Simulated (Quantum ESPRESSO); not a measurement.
# Thickness dependence of 1T-HfTe2, part 6 of 7

Wanted: polarisability and band edges of 1T-HfTe2, layer by layer.

Quantum ESPRESSO 7.5; plane-wave DFT, PBE, GBRV ultrasoft pseudopotentials.

So far. Step 8 (Bands along a path, 1 layer: no field): By band count these two levels touch or overlap: there is no gap, and they are no band edges. Step 10 (Relaxing cell and ions, 2 layers):  The last row is no step: it is a fresh SCF in the final cell with a new plane-wave basis, -2 meV from the row before.

## (11) Ground state, 2 layers: no field

Level of this step: plane-wave DFT, PBE, GBRV ultrasoft pseudopotentials (Quantum ESPRESSO 7.5).

File n2.f0.in:

```
&control
  prefix = 'n2.f0'
  outdir = './out'
  pseudo_dir = './pseudo'
  calculation = 'scf'
  tprnfor = .true.
  tefield = .true.
  dipfield = .true.
/
&system
  ibrav = 0
  nat = 6
  ntyp = 2
  ecutwfc = 40
  ecutrho = 200
  occupations = 'smearing'
  smearing = 'fd'
  degauss = 0.004
  edir = 3
  emaxpos = 0.97
  eopreg = 0.04
  eamp = 0.0
  nbnd = 28
/
&electrons
  conv_thr = 1e-09
  mixing_beta = 0.4
  electron_maxstep = 120
  mixing_mode = 'plain'
/
ATOMIC_SPECIES
  Te  127.6000  te_pbe_v1.uspp.F.UPF
  Hf  178.4900  hf_pbe_v1.uspp.F.UPF
CELL_PARAMETERS angstrom
  3.91299060100000 0.00000000000000 0.00000000000000
  -1.95649530100000 3.38874926500000 0.00000000000000
  0.00000000000000 0.00000000000000 27.88629466000000
ATOMIC_POSITIONS crystal
  Te  0.666666666700 0.333333333300 0.316732106300
  Hf  0.000000000000 0.000000000000 0.381018857800
  Te  0.333333333300 0.666666666700 0.444886011900
  Te  0.666666666700 0.333333333300 0.555113988100
  Hf  0.000000000000 0.000000000000 0.618981142200
  Te  0.333333333300 0.666666666700 0.683267893700
K_POINTS automatic
  6 6 1 0 0 0
```

Started as:

```
$ OMP_NUM_THREADS=1 mpirun -n 4 pw.x -nk 2 -in n2.f0.in > n2.f0.out
```

Log:

```text
[banner, memory and clock lines left out]
Program PWSCF v.7.5 starts
[...]
number of electrons       =        48.00
     number of Kohn-Sham states=           28
     kinetic-energy cutoff     =      40.0000  Ry
     charge density cutoff     =     200.0000  Ry
[...]
number of k points=    20  Fermi-Dirac smearing, width (Ry)=  0.0040
[...]
Dense  grid:   119205 G-vectors     FFT dimensions: (  36,  36, 240)
[...]
negative rho (up, down):  2.385E-01 0.000E+00
[...]
Starting wfcs are   42 randomized atomic wfcs
[...]
negative rho (up, down):  2.303E-01 0.000E+00
[...]
estimated scf accuracy    <       2.21594676 Ry
[...]
negative rho (up, down):  2.284E-01 0.000E+00
[...]
estimated scf accuracy    <       0.33195620 Ry
[...]
negative rho (up, down):  2.287E-01 0.000E+00
[...]
estimated scf accuracy    <       0.48485446 Ry
[...]
negative rho (up, down):  2.290E-01 0.000E+00
[...]
estimated scf accuracy    <       0.13619893 Ry
[...]
negative rho (up, down):  2.301E-01 0.000E+00
[...]
estimated scf accuracy    <       1.39798682 Ry
[...]
negative rho (up, down):  2.300E-01 0.000E+00
[...]
estimated scf accuracy    <       0.13033835 Ry
[...]
negative rho (up, down):  2.304E-01 0.000E+00
[...]
estimated scf accuracy    <       0.05854414 Ry
[...]
negative rho (up, down):  2.305E-01 0.000E+00
[...]
estimated scf accuracy    <       0.00725409 Ry
[...]
negative rho (up, down):  2.306E-01 0.000E+00
[...]
estimated scf accuracy    <       0.01072108 Ry
[...]
negative rho (up, down):  2.306E-01 0.000E+00
[...]
estimated scf accuracy    <       0.00534651 Ry
[...]
negative rho (up, down):  2.307E-01 0.000E+00
[...]
estimated scf accuracy    <       0.00070622 Ry
[...]
negative rho (up, down):  2.307E-01 0.000E+00
[...]
estimated scf accuracy    <       0.00004556 Ry
[...]
negative rho (up, down):  2.307E-01 0.000E+00
[...]
estimated scf accuracy    <       0.00003717 Ry
[...]
negative rho (up, down):  2.307E-01 0.000E+00
[...]
estimated scf accuracy    <       0.00000041 Ry
[...]
negative rho (up, down):  2.307E-01 0.000E+00
[...]
estimated scf accuracy    <       0.00000507 Ry
[...]
negative rho (up, down):  2.307E-01 0.000E+00
[...]
estimated scf accuracy    <       0.00000010 Ry
[...]
negative rho (up, down):  2.307E-01 0.000E+00
[...]
estimated scf accuracy    <       0.00000011 Ry
[...]
negative rho (up, down):  2.307E-01 0.000E+00
[...]
estimated scf accuracy    <       0.00000001 Ry
[...]
negative rho (up, down):  2.307E-01 0.000E+00
[...]
estimated scf accuracy    <          6.4E-09 Ry
[...]
negative rho (up, down):  2.307E-01 0.000E+00
[...]
Total length         50.5896 bohr
[...]
estimated scf accuracy    <          3.1E-09 Ry
[...]
negative rho (up, down):  2.307E-01 0.000E+00
[...]
Computed dipole along edir(3) :
        Dipole                0.0000 Ry au,          0.0000 Debye
        Dipole field          0.0000 Ry au,
        Potential amp.       -0.0000 Ry
        Total length         50.5896 bohr
[...]
the Fermi energy is     1.4396 ev
!    total energy              =    -424.28592515 Ry
     estimated scf accuracy    <          6.1E-11 Ry
     smearing contrib. (-TS)   =      -0.00129949 Ry
     internal energy E=F+TS    =    -424.28462566 Ry
[...]
one-electron contribution =   -1733.72742476 Ry
     hartree contribution      =     870.37125162 Ry
     xc contribution           =    -209.28713870 Ry
     ewald contribution        =     648.35868618 Ry
     electric field correction =       0.00000000 Ry
     convergence has been achieved in  21 iterations
     negative rho (up, down):  2.307E-01 0.000E+00
[...]
Total force =     0.007101     Total SCF correction =     0.000018
[...]
```

Wall time 88 s (4 MPI ranks of Arm Neoverse V1, shared host); peak memory 1.1 GiB; 5.8 min of CPU time.

Numbers from this step:

```
free energy                          : -5772.7041 eV
energy at zero smearing              : -5772.6953 eV
Fermi energy                         : 1.440 eV
valence top, on the run's zero       : 1.952 eV
conduction bottom, on the run's zero : 1.362 eV
```

By band count these two levels touch or overlap: there is no gap, and they are no band edges.

## (12) Electrostatic potential, 2 layers

File n2.f0.pot.in:

```
&inputpp
  prefix = 'n2.f0'
  outdir = './out'
  filplot = 'n2.f0.pot.dat'
  plot_num = 11
/
```

Started as:

```
$ OMP_NUM_THREADS=1 mpirun -n 4 pp.x -in n2.f0.pot.in > n2.f0.pot.out
```

Wall time 1.3 s (4 MPI ranks); peak memory 0.22 GiB; 5 s of CPU time.

Read from the output:

| Property | Result |
| --- | --- |
| work function of the upper face | 4.781 eV |
| slope of the potential above | 8.44e-5 eV/Å |
| upper vacuum line continued to the top atoms, over the Fermi level | 4.781 eV |
| work function of the lower face | 4.781 eV |
| slope of the potential below | -6.60e-5 eV/Å |
| lower vacuum line continued to the bottom atoms, over the Fermi level | 4.781 eV |

## (13) SCF with pw.x, 2 layers: field 0.1 V/Å

n2.f1.in, as its differences from the input of step 11:

```diff
@@ -1,3 +1,3 @@
 &control
-  prefix = 'n2.f0'
+  prefix = 'n2.f1'
   outdir = './out'
@@ -21,3 +21,3 @@
   eopreg = 0.04
-  eamp = 0.0
+  eamp = 0.00194469
   nbnd = 28
@@ -29,2 +29,3 @@
   mixing_mode = 'plain'
+  startingpot = 'file'
 /
```

Started as:

```
$ cp -r out/n2.f0.save out/n2.f1.save
$ OMP_NUM_THREADS=1 mpirun -n 4 pw.x -nk 2 -in n2.f1.in > n2.f1.out
```

Log:

```text
[banner, memory and clock lines left out]
Program PWSCF v.7.5 starts
[...]
number of electrons       =        48.00
     number of Kohn-Sham states=           28
     kinetic-energy cutoff     =      40.0000  Ry
     charge density cutoff     =     200.0000  Ry
[...]
number of k points=    20  Fermi-Dirac smearing, width (Ry)=  0.0040
[...]
Dense  grid:   119205 G-vectors     FFT dimensions: (  36,  36, 240)
[...]
The initial density is read from file :
[...]
negative rho (up, down):  2.307E-01 0.000E+00
[...]
Starting wfcs are   42 randomized atomic wfcs
[...]
negative rho (up, down):  2.306E-01 0.000E+00
[...]
estimated scf accuracy    <       0.42473289 Ry
[...]
negative rho (up, down):  2.303E-01 0.000E+00
[...]
estimated scf accuracy    <     392.40503670 Ry
[...]
negative rho (up, down):  2.304E-01 0.000E+00
[...]
estimated scf accuracy    <       0.05590723 Ry
[...]
negative rho (up, down):  2.304E-01 0.000E+00
[...]
estimated scf accuracy    <       0.03253715 Ry
[...]
negative rho (up, down):  2.304E-01 0.000E+00
[...]
estimated scf accuracy    <       0.02388326 Ry
[...]
negative rho (up, down):  2.305E-01 0.000E+00
[...]
estimated scf accuracy    <       0.01858687 Ry
[...]
negative rho (up, down):  2.305E-01 0.000E+00
[...]
estimated scf accuracy    <       0.00957372 Ry
[...]
negative rho (up, down):  2.305E-01 0.000E+00
[...]
estimated scf accuracy    <       0.00766163 Ry
[...]
negative rho (up, down):  2.306E-01 0.000E+00
[...]
estimated scf accuracy    <       0.00585868 Ry
[...]
negative rho (up, down):  2.307E-01 0.000E+00
[...]
estimated scf accuracy    <       0.00299707 Ry
[...]
negative rho (up, down):  2.307E-01 0.000E+00
[...]
estimated scf accuracy    <       0.00003510 Ry
[...]
negative rho (up, down):  2.307E-01 0.000E+00
[...]
estimated scf accuracy    <       0.00005739 Ry
[...]
negative rho (up, down):  2.307E-01 0.000E+00
[...]
estimated scf accuracy    <       0.00000679 Ry
[...]
negative rho (up, down):  2.307E-01 0.000E+00
[...]
estimated scf accuracy    <       0.00000108 Ry
[...]
negative rho (up, down):  2.307E-01 0.000E+00
[...]
estimated scf accuracy    <       0.00000174 Ry
[...]
negative rho (up, down):  2.307E-01 0.000E+00
[...]
estimated scf accuracy    <       0.00000435 Ry
[...]
negative rho (up, down):  2.307E-01 0.000E+00
[...]
estimated scf accuracy    <       0.00000039 Ry
[...]
negative rho (up, down):  2.307E-01 0.000E+00
[...]
estimated scf accuracy    <       0.00000003 Ry
[...]
negative rho (up, down):  2.307E-01 0.000E+00
[...]
estimated scf accuracy    <       0.00000004 Ry
[...]
negative rho (up, down):  2.307E-01 0.000E+00
[...]
estimated scf accuracy    <       0.00000004 Ry
[...]
negative rho (up, down):  2.307E-01 0.000E+00
[...]
estimated scf accuracy    <          1.1E-09 Ry
[...]
negative rho (up, down):  2.307E-01 0.000E+00
[...]
Computed dipole along edir(3) :
        Dipole                0.1758 Ry au,          0.4468 Debye
        Dipole field          0.0009 Ry au,
        E field amplitude [Ha a.u.]:  1.9447E-03
        Potential amp.        0.1072 Ry
        Total length         50.5896 bohr
[...]
the Fermi energy is     1.4542 ev
!    total energy              =    -424.28626702 Ry
     estimated scf accuracy    <          1.0E-10 Ry
     smearing contrib. (-TS)   =      -0.00129886 Ry
     internal energy E=F+TS    =    -424.28496816 Ry
[...]
one-electron contribution =   -1733.72601464 Ry
     hartree contribution      =     870.36999231 Ry
     xc contribution           =    -209.28710395 Ry
     ewald contribution        =     648.35868618 Ry
     electric field correction =      -0.00052805 Ry
     convergence has been achieved in  22 iterations
     negative rho (up, down):  2.307E-01 0.000E+00
[...]
Total force =     0.007165     Total SCF correction =     0.000018
[...]
```

Run time: 94 s. Hardware: 4 MPI ranks; peak memory 1.1 GiB; 6.3 min of CPU time.

Numbers from this step:

* free energy: -5772.7087 eV
* energy at zero smearing: -5772.6999 eV
* Fermi energy: 1.454 eV
* dipole along the normal: 0.09302 e·Å
* valence top, on the run's zero: 1.967 eV
* conduction bottom, on the run's zero: 1.376 eV

By band count these two levels touch or overlap: there is no gap, and they are no band edges.

## (14) Potential by pp.x, 2 layers

File n2.f1.pot.in:

```
&inputpp
  prefix = 'n2.f1'
  outdir = './out'
  filplot = 'n2.f1.pot.dat'
  plot_num = 11
/
```

Started as:

```
$ OMP_NUM_THREADS=1 mpirun -n 4 pp.x -in n2.f1.pot.in > n2.f1.pot.out
```

Elapsed: 1.4 s, on 4 MPI ranks; peak memory 0.22 GiB.

Numbers from this step:

* slope of the potential above: 0.1001 eV/Å
* upper vacuum line continued to the top atoms, over the Fermi level: 4.658 eV
* slope of the potential below: 0.09992 eV/Å
* lower vacuum line continued to the bottom atoms, over the Fermi level: 4.905 eV

The slope in the vacuum is 0.100 eV/Å for an applied 0.10 V/Å, as it should be.

(Part 6 of 7 ends here.)

[Logs are printed without paths, hosts, clocks, repeated set-up lines and the standing remarks that a program may print on its own settings, such as how far it seeks lower states.]

[Hosts, paths, dates, database ids (printed as entryN), source tags and the programs' standing remarks are cut or masked in the printed files.]

[Maps of the electrostatic potential energy from the unnamed code leave out the sawtooth potential of an applied field or a dipole correction, so their vacuum need not be flat; planar profiles and work functions include it.]
